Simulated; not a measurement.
An input for the program (AlP (honeycomb monolayer)):

```yaml
crystal:
  lattice:
    - [3.8935174208, 0.0, 0.0]
    - [-1.9467587104, 3.3718849965, 0.0]
    - [0.0, 0.0, 23.2]
  atoms:
    - { symbol: Al, position: [0.3333333333, 0.6666666667, 0.4996058918] }
    - { symbol: P, position: [0.6666666667, 0.3333333333, 0.5003941082] }
  periodic: [true, true, false]
kpoints:
  mp_grid: { grid: [6, 6, 1] }
hamiltonian:
  xc: lda
  pseudopotentials: { kind: paw, paw: { folder: soft_1 }, xc_functional: pbe }
scf:
  occupations: { method: fixed }
gw:
  n_empty_bands: 274
  ecut_chi: 54.0
  qp_bands: [v2, c2]
  qp_kpoints: band_edges
  screening: { model: contour_deformation }
```

```sh
dft run input.yaml --threads 4 --pin off --max-ram 17510MiB --backend cpu --events-out ev --progress --plain --runs-dir out
```

Question: How long will it take on 4 threads of Arm Neoverse V2, shared host, and how much memory?

It took 52 s; on shared hardware allow 26 s to 1.7 min. Peak host memory was 2.1 GiB. The sizes that set the cost: 6005 plane waves a state, 7 irreducible k points, 278 bands summed, 285 plane waves in the screening and 8 SCF cycles.

The screening grows as filled bands × empty bands × pairs of k points, times the square of the screening basis for the matrix.

[Paths, hosts, dates, memory and timing lines, banners, echoed tables and standing remarks are left out of the program output.]

[Logs are printed without paths, hosts, clocks, repeated set-up lines and the standing remarks that a program may print on its own settings, such as how far it seeks lower states.]

[Runs of the session that timed out or met a known fault of the program may be left out.]

[Cells called generated may have been cut or substituted from an entry of the Crystallography Open Database or the Materials Project.]

[Hosts, paths, dates, database ids (printed as entryN), source tags and the programs' standing remarks are cut or masked in the printed files.]
